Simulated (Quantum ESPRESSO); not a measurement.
Records of electronic-structure calculations.

```
! title: Work function and surface energy of Na(110) against thickness
! method: plane-wave DFT, PBE, GBRV ultrasoft pseudopotentials (and 1 further level or step)
! program: Quantum ESPRESSO 7.5
! settings of one run: cutoff 40 Ry, smearing, Marzari-Vanderbilt smearing, smearing width 0.02 Ry, SCF threshold 1.00e-7, metal on, maxstep 100, builder bcc110, a 4.23, (3, 4, 5, 6, 7, 8) layers, vacuum 7.5, k 8, k2 10, gbrv-pbe-1.5 potentials, 8×10×1 k-mesh, assume isolated esm, esm bc bc1
! cost: 2 runs, 54 min in all on 4 MPI ranks of Arm Neoverse V2, shared host (the runs of this entry)
! notes: The slabs are cut from the bulk at the tabulated lattice constant and not relaxed; the surface energy comes from a straight line through the energies of all but the thinnest slab.
! work function of the thickest slab, PBE, GBRV ultrasoft: 2.82 eV
! unrelaxed surface energy, PBE, GBRV ultrasoft: 0.21 J/m²
! work function of the thickest slab, PBE, PseudoDojo norm-conserving: 2.82 eV
! unrelaxed surface energy, PBE, PseudoDojo norm-conserving: 0.21 J/m²
CELL_PARAMETERS angstrom
2.99106 -2.11500 0.00000
2.99106 2.11500 0.00000
0.00000 0.00000 35.93743
ATOMIC_POSITIONS crystal
Na 0.00000 0.00000 0.20870
Na 0.50000 0.50000 0.29193
Na 0.00000 0.00000 0.37516
Na 0.50000 0.50000 0.45839
Na 0.00000 0.00000 0.54161
Na 0.50000 0.50000 0.62484
Na 0.00000 0.00000 0.70807
Na 0.50000 0.50000 0.79130
```

[Logs are printed without paths, hosts, clocks, repeated set-up lines and the standing remarks that a program may print on its own settings, such as how far it seeks lower states.]

[Hosts, paths, dates, database ids (printed as entryN), source tags and the programs' standing remarks are cut or masked in the printed files.]

[Maps of the electrostatic potential energy from the unnamed code leave out the sawtooth potential of an applied field or a dipole correction, so their vacuum need not be flat; planar profiles and work functions include it.]
